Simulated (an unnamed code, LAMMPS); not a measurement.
# A ladder of settings on free surface of ionic liquid triethylsulfonium formate with water at 260 K (81 atoms), part 4 of 4

Aim: see how far forces, energy and gap of free surface of ionic liquid triethylsulfonium formate with water at 260 K (81 atoms) move when the settings change, and what each change costs. A setting counts as converged where the r.m.s. difference of forces stays under 1 % of the r.m.s. force.

unnamed code; Kohn-Sham DFT, PBE+D4, PAW (set soft_2), plane waves.

The cell: 21 C, 3 S, 50 H and 7 O. The network of contacts between molecules at the start is that of the classical potential that made the cell. Beside vacuum, support functions can miss their usual error bounds without a warning. Only the Γ point is sampled, in a cell whose shortest periodic width is 8 Å.

So far. Step 11 (Functional BLYP+D4): Forces differ from the reference by 126 meV/Å r.m.s., 15 % of their size; the gap by +0.017 eV. Step 12 (With hamiltonian.xc = "revpbe" and …): Forces differ from the reference by 61 meV/Å r.m.s., 7.3 % of their size; the gap by -0.027 eV. The run ended on the unpolarised solution; from a start without moments that doesn't show that none is preferred.

**14. What the reference run shows**

With the settings judged, the reference run is read for its physics.

Neighbours are counted within 1.34 Å (H-C), 1.21 Å (H-O), 1.85 Å (C-C), 1.68 Å (C-O), 2.21 Å (C-S).

Length of the force by element and coordination:

```
element  coordination  atoms  mean length of the force (eV/Å)  spread  least  most
      C           all     21                             1.84   0.569  0.736  2.91
      C             3      3                             2.04   0.724   1.13  2.91
      C             4     18                             1.80   0.531  0.736  2.90
      H           all     50                            0.982   0.481  0.269  2.08
      O           all      7                             1.32   0.393  0.970  2.15
      O             1      6                             1.36   0.406  0.970  2.15
      O             2      1                             1.04       0   1.04  1.04
      S           all      3                             2.19   0.731   1.24  3.01
```

Löwdin charges by element and coordination (they lack the spilled electrons, 0.035 e an atom on average):

```
element  coordination  atoms  mean charge (e)  spread    least    most
      C           all     21           -0.275   0.293   -0.461   0.461
      C             3      3            0.427    0.03    0.388   0.461
      C             4     18           -0.393  0.0634   -0.461  -0.298
      H           all     50            0.207  0.0568  -0.0116   0.381
      O           all      7           -0.577   0.096   -0.803  -0.494
      O             1      6           -0.539   0.029   -0.572  -0.494
      O             2      1           -0.803       0   -0.803  -0.803
      S           all      3            0.770  0.0141    0.756   0.790
```

States in the cell by windows of 1 eV, zero at the Fermi level; the larger projections on atomic orbitals stand beside the total:

```
from (eV)  to (eV)  total   C p  H s   O p  S p  C s
      -18      -17    3.0   0.3  0.4   0.1  0.0  0.2
      -17      -16    0.2   0.0  0.0   0.0  0.0  0.1
      -16      -15    9.2   0.7  2.2   0.0  0.6  5.6
      -15      -14    4.1   0.5  0.9   0.0  0.2  2.2
      -14      -13    4.2   0.7  1.0   0.0  0.0  1.8
      -13      -12    0.3   0.0  0.1   0.0  0.0  0.1
      -12      -11    9.9   2.0  3.1   0.0  0.7  3.8
      -11      -10    8.0   1.9  2.4   0.0  0.6  2.4
      -10       -9    0.0   0.0  0.0   0.0  0.0  0.0
       -9       -8   13.0   6.5  2.7   0.8  1.3  0.9
       -8       -7   19.5  11.2  4.3   0.8  1.7  0.7
       -7       -6   10.0   5.2  2.6   1.1  0.4  0.1
       -6       -5   28.3  16.0  6.3   3.3  1.3  0.2
       -5       -4   34.0  15.3  8.1   6.0  3.1  0.1
       -4       -3   11.1   4.9  3.2   1.7  1.0  0.0
       -3       -2    1.6   0.1  0.1   1.3  0.0  0.0
       -2       -1    2.2   0.0  0.0   2.1  0.0  0.0
       -1        0   17.3   0.2  1.2  15.5  0.0  0.1
        0        1    1.0   0.0  0.1   0.9  0.0  0.0
        1        2    1.2   0.3  0.1   0.0  0.4  0.1
        2        3   10.0   2.3  0.9   0.0  2.9  1.1
        3        4    7.8   1.2  1.7   0.0  1.0  0.8
        4        5   22.0   4.0  4.6   1.1  0.5  1.4
```

With fixed occupations the program's Fermi level is the highest filled level; weight inside the gap is the broadening of levels at its edges.

Between -21 and -18 eV lie 17 more states.

The levels nearest the highest filled one (over half full), pooled over k-points and spins:

```
level less the highest filled one (eV)  occupation
                                -0.469           2
                                -0.268           2
                                -0.245           2
                                -0.133           2
                                -0.089           2
                                     0           2
                                  2.11           0
                                  2.14           0
                                  2.16           0
                                  2.56           0
                                  2.85           0
                                  3.03           0
```

Planar average of the electrostatic potential energy along the normal, with the Fermi level as zero, after a running mean with a triangular window 4 Å wide at its base:

```
height (Å)  potential energy (eV)
       0.0                   3.73
       0.6                   3.69
       1.2                   3.64
       1.8                   3.60
       2.3                   3.54
       2.9                   3.43
       3.7                   3.01
       4.3                   2.24
       4.8                   1.16
       5.4                   0.04
       6.0                  -0.59
       6.6                  -0.54
       7.2                   0.25
       7.8                   1.27
       8.4                   2.10
       8.9                   2.22
       9.5                   1.54
      10.1                   0.67
      10.8                   0.09
      11.4                   0.51
      12.0                   1.38
      12.6                   2.28
      13.2                   2.80
      13.8                   2.41
      14.4                   1.19
      14.9                  -0.35
      15.5                  -1.35
      16.1                  -0.97
      16.7                   0.37
      17.3                   1.98
      18.0                   3.32
      18.6                   3.74
      19.2                   3.84
      19.8                   3.83
      20.4                   3.79
      21.0                   3.75
```

ELF in the cb plane at fractional x = 0.436, with atoms of C and H and O within 0.2 Å of it. It is the smooth field of the valence electrons, not physical close to the nuclei.

Ten even steps from '0' (0.00 × 1e-1) to '9' (9.98 × 1e-1), each cell a mean:
```
53663368500000000001467510016999840000000000
67876799710000000000133101237999720000000000
36766999710010000000000016765787300000000000
14666887300132000110000069974565100000000000
57885432000254100110000179866785200000000000
88885100000143100000000034446885321000000000
84454100000000000000000000014654554200000000
95476322100000000000000000135544665310000000
98887544201344320000000000267632465300000000
77776554104788752000000000145421132100000000
23457773016878873000000000001100000000000000
00159995027856751000000000000000000000000000
00169996014677620111000000000000000000000000
00159994001466433553100001232100000000000000
00027851025641467875100013677531000000000000
00001200389973776884000015788863100000000000
00000001799985664772000005876874100000000000
36630002899962588851443213765774100000000000
69995000699820478625876773688863000000000000
79997200256300255217976884367631000000000000
79996100001000121015764773123100000000000000
67873000000000000003777751000011000000000000
41452001000000000003688740002688620000000000
```
Columns run along c (16.0 Å, from fractional 0.24 to 1.00 of the cell), rows up along b (8.4 Å). Atoms in or near the plane, at fractional coordinates: C at (0.26, 0.00), H at (0.33, 0.45), H at (0.76, 0.95), O at (0.72, 0.24), O at (0.52, 0.28), C at (0.47, 0.35), H at (0.42, 0.27), O at (0.62, 0.09), H at (0.66, 0.15), H at (0.58, 0.17).

Electrostatic potential energy in the cb plane at fractional x = 0.436, with atoms of C and H and O within 0.2 Å of it. With pseudopotentials it is smooth inside the atoms' cores, unlike the true potential.

Values in eV, 12 rows by 16 columns, each cell a mean:
```
  0 -17 -30  -8  -2   2   3   4   4   5   5   4  -3 -15   2   2
  1   0  -8 -21  -6   2   3   3   4   4   4  -1 -21 -10   2   2
  2  -1 -16 -12   0   2   2   3   3   3   3  -2 -19 -10   1   2
  2  -3 -37 -21   0   2   3   4   4   3   3   1  -4  -5   1   2
  2  -1 -24 -17  -3   3   4   5   4   4   3   2   0   0   1   2
  2   1  -2 -12  -5   4 -23  -4   5   4   3   3   2   2   2   2
  2   1   1  -8 -16   3 -27 -10   5   5   4   4   4   3   3   3
  2   2   2   0  -1   2 -27 -28  -3   5   5   5   4   4   3   3
  2   2   2   2   2  -7 -22 -32 -24   4   4  -3 -30   3   4   3
  2   2   1   1   3   1   1  -2  -5 -13  -5 -10 -25   4   4   3
  2   1  -8  -2   3   3   4   5   4 -19 -35  -5   4   4   3   3
  1 -10 -36  -5   2   3   4   4   5  -2 -14   4   3   0   3   3
```
Columns run along c (16.0 Å, from fractional 0.14 to 0.90 of the cell; values clipped at the 3rd and 97th percentile), rows up along b (8.4 Å). Atoms in or near the plane, at fractional coordinates: C at (0.26, 0.00), H at (0.21, 0.97), H at (0.33, 0.45), H at (0.76, 0.95), O at (0.72, 0.24), O at (0.52, 0.28), C at (0.47, 0.35), H at (0.42, 0.27), O at (0.62, 0.09), H at (0.66, 0.15), H at (0.58, 0.17).

Mean Löwdin charges: C -0.28, H +0.21, O -0.58, S +0.77 e (they miss 1.5 % of the electrons, so they add up to more than the cell's charge). The largest share in the top eV of filled states is O p (91 % of the projected weight), and in the lowest eV of empty states S p (40 % of the projected weight).

**15. Local order**

Bonds and neighbours are counted at the geometry of the runs.

Normalised to the volume that the atoms fill. Pair distribution functions g(r), in bins of 0.2 Å:

```
r (Å)  total   H-H   H-C   H-O   H-S   C-C    C-O
 1.00   2.80  0.00  8.00  2.28  0.00  0.00   0.00
 1.20   2.97  0.00  7.80  0.00  0.00  0.00  10.65
 1.40   0.24  0.00  0.00  0.00  0.00  3.56   0.00
 1.60   0.56  0.49  0.00  0.94  0.00  4.04   0.00
 1.80   1.63  3.35  0.00  0.00  0.00  0.00   0.00
 2.00   0.52  0.09  1.04  1.46  0.00  0.00   0.00
 2.20   1.47  1.16  2.89  0.27  0.54  0.00   0.00
 2.40   1.06  1.45  0.07  0.62  8.15  0.00   0.00
 2.60   1.11  1.10  0.76  2.31  0.00  2.13   0.00
 2.80   1.10  0.90  1.16  1.20  2.81  0.26   0.00
 3.00   1.02  1.15  0.72  1.45  2.81  0.00   1.57
 3.20   0.76  0.72  0.73  0.94  0.54  0.90   1.36
 3.40   0.72  0.80  0.72  0.71  0.00  0.69   0.98
 3.60   0.92  0.83  0.83  1.01  1.26  1.01   2.20
 3.80   0.79  0.72  0.88  0.98  0.99  0.40   1.17
 4.00   0.83  0.74  0.78  1.04  0.35  1.66   1.06
 4.20   0.97  1.02  0.98  1.09  0.16  0.77   1.46
 4.40   1.09  1.02  1.24  1.55  0.15  0.78   1.48
 4.60   1.01  1.15  0.94  1.02  0.26  1.70   0.67
 4.80   0.85  0.88  0.97  0.83  0.72  0.50   0.24
 5.00   0.95  0.97  1.08  1.00  0.57  0.91   0.58
 5.20   0.99  0.95  0.97  1.15  0.42  1.27   1.16
 5.40   0.80  0.80  0.78  0.99  0.57  0.65   0.78
 5.60   0.99  0.87  1.16  0.84  1.15  1.03   1.00
 5.80   0.86  0.92  0.69  0.75  1.08  1.24   1.27
 6.00   0.82  0.82  0.78  0.96  0.71  0.47   1.27
 6.20   0.85  0.84  0.73  1.08  1.02  0.89   1.11
 6.40   0.84  0.73  0.77  1.15  1.02  0.70   1.54
```

Bonds by pair of elements; cutoffs follow the first minimum of g(r), held within bounds set by covalent radii, and pairs that aren't listed don't count as bonded:

```
pair A-B  cutoff (Å)  bonds  mean length (Å)  spread (Å)  shortest (Å)  B about A  A about B
     H-C        1.34     48             1.10       0.037          1.05       0.96       2.29
     H-O        1.21      2                1           0             1       0.04      0.286
     C-C        1.85      9             1.50        0.04          1.43      0.857      0.857
     C-O        1.68      6             1.26        0.02          1.24      0.286      0.857
     C-S        2.21      9             1.81       0.033          1.75      0.429          3
```

How many atoms have how many bonded neighbours:

```
element  mean   1  2  3   4
      C  3.86   0  0  3  18
      H     1  50  0  0   0
      O  1.14   6  1  0   0
      S     3   0  0  3   0
```

Bond angles, per cent of each kind in bins of 5°:

```
angle (°)  C-C-H  H-C-H  H-C-S
   95–100    2.2    0.0    0.0
  100–105    4.4   22.2   11.1
  105–110   46.7   27.8   44.4
  110–115   42.2   44.4   44.4
  115–120    4.4    5.6    0.0
```

Bond angles (no mean is given where the spread exceeds 20°):

```
angle  count  mean (°)  spread (°)
C-C-H     45       110         3.4
H-C-H     36       109         4.3
H-C-S     18       109         3.1
C-C-S      9       111         3.3
C-S-C      9        95         2.1
```

Bond length by coordination (bonds to H left out):

```
element  coordination  atoms  mean bond length (Å)
      C             3      3                  1.26
      C             4     18                  1.61
      O             1      6                  1.26
```

With the cutoffs above, 86 % of C atoms have 4, all H atoms have 1, 86 % of O atoms have 1 and all S atoms have 3 bonded neighbours. The C-C-H angle averages 110° with a spread of 3°.

A closer look about S25, which bears the longest force: 13 atoms, nearest first, numbered in the order of the input, with positions taken from that point.

```
atom      x      y      z  distance (Å)  bonds  Löwdin charge (e)     Fx     Fy  Fz (eV/Å)
 S25   0.00   0.00   0.00          0.00      3               0.76  -0.17  -0.31       2.99
 C24   0.87   1.49   0.54          1.81      4              -0.30   0.09   0.68       0.26
 C28   0.96  -1.11   1.10          1.83      4              -0.32   1.83  -0.65      -0.01
 C26  -1.38   0.18   1.19          1.83      4              -0.34  -1.11  -1.50       0.27
 H34   1.91   1.29   0.22          2.32      1               0.22  -0.17   0.29       0.67
 H36  -1.99   0.99   0.88          2.39      1               0.24  -0.27   1.53      -0.11
 H41   0.38  -2.00   1.36          2.45      1               0.22  -0.33   0.22      -0.11
 H33   0.74   1.68   1.66          2.47      1               0.22   0.42  -0.81      -1.21
 H40   1.21  -0.59   2.09          2.48      1               0.22  -0.43  -0.44      -1.39
 H35  -1.04   0.29   2.24          2.49      1               0.22   0.54   0.24      -0.56
 C23   0.25   2.62  -0.24          2.64      4              -0.46   2.01   1.13       0.23
 C29   2.21  -1.57   0.27          2.73      4              -0.46  -1.05  -0.80       0.86
 C27  -2.34  -1.00   1.13          2.78      4              -0.45   1.00  -1.13      -1.12
```

The column of bonds counts only the pairs H-C within 1.34 Å, H-O within 1.21 Å, C-C within 1.85 Å, C-O within 1.68 Å, C-S within 2.21 Å; other neighbours, such as metal atoms beside each other in a compound, aren't counted, and periodic images can show an atom twice.

**16. Outcome**

```yaml
free_energy_per_atom: -157.3676 eV/atom
r_m_s_force_component: 0.8283 eV/Å
spacing_of_highest_filled_and_lowest_empty_level: 2.114 eV
wall_time_of_the_10_dft_runs: 3.7 min
```

Tightening the reference moves its forces by 1.4 % with cutting off the images along the normal, so it isn't converged in the treatment of images. No finished run tests a higher cutoff or a denser k-mesh on its own, so convergence there is open. Of the other numerical variants, support functions medium (0.73 %) stays within 1 % of the reference; cutoff 350 eV (3.0 %) and cutoff 250 eV (18 %) lie over 1 %. Among the changes of functional, dispersion, potentials or spin set against this reference that can be judged, functional LDA (no dispersion) moves the forces most, by 245 meV/Å r.m.s. (30 %). Left aside here: hamiltonian.xc = "revpbe" and magnetization.spin_polarized = true (61 meV/Å). At 81 atoms the run with support functions medium takes roughly 11 times the time of plane waves (whose run also made extra analyses, so the like-for-like ratio is larger), in 18 SCF cycles against 10. In energy the support functions at preset levels lie below plane waves at 420 eV. Their grid holds more waves than that cutoff, so part of the difference is likely the reference's own basis error.

In the run with isolated slab (cell lengthened by the program): the potential stands 4.15 eV above the highest filled level over the upper face and 3.04 eV under the lower one, a reading of the ionisation potential at this level; the difference is the slab's dipole. In the reference run: filled and empty levels are parted by 2.11 eV (at Γ alone); a semilocal functional tends to put such gaps too low. With the cutoffs above, 86 % of C atoms have 4, all H atoms have 1, 86 % of O atoms have 1 and all S atoms have 3 bonded neighbours.

**Limits.** The force components of 0.83 eV/Å r.m.s. reflect the temperature of the frame as well as the gap between the generating potential and DFT, above all in bond lengths inside molecules.

Measured cost of this study's runs, whether or not they are used above (H50C21S3O7, 81 atoms), on shared hosts:

| program | run | level | k-mesh | cutoff | hardware | runs | wall time |
| --- | --- | --- | --- | --- | --- | --- | --- |
| unnamed code | SCF and DOS | PBE+D4 | 1×1×1 | 420 eV | 4 threads of Arm Neoverse V2 | 2 | 11 to 37 s each |
| unnamed code | SCF and DOS | PBE+D4, medium-accuracy support functions | 1×1×1 | 464 eV | 4 threads of Arm Neoverse V2 | 1 | 1.9 min |
| unnamed code | SCF and DOS | PBEsol+D4 | 1×1×1 | 420 eV | 4 threads of Arm Neoverse V2 | 1 | 9.7 s |
| unnamed code | SCF and DOS | LDA | 1×1×1 | 420 eV | 4 threads of Arm Neoverse V2 | 1 | 8.5 s |
| unnamed code | SCF and DOS | PBE+D3(BJ) | 1×1×1 | 420 eV | 4 threads of Arm Neoverse V2 | 1 | 9 s |
| unnamed code | SCF and DOS | PBE+D4 | 1×1×1 | 350 eV | 4 threads of Arm Neoverse V2 | 1 | 8.2 s |
| unnamed code | SCF and DOS (altered settings) | PBE+D4 | 1×1×1 | 250 eV | 4 threads of Arm Neoverse V2 | 1 | 5.6 s |
| unnamed code | SCF and DOS | BLYP+D4 | 1×1×1 | 420 eV | 4 threads of Arm Neoverse V2 | 1 | 11 s |
| unnamed code | SCF and DOS | revPBE+D4, spin-polarised | 1×1×1 | 420 eV | 4 threads of Arm Neoverse V2 | 1 | 11 s |

[Logs are printed without paths, hosts, clocks, repeated set-up lines and the standing remarks that a program may print on its own settings, such as how far it seeks lower states.]

[Hosts, paths, dates, database ids (printed as entryN), source tags and the programs' standing remarks are cut or masked in the printed files.]
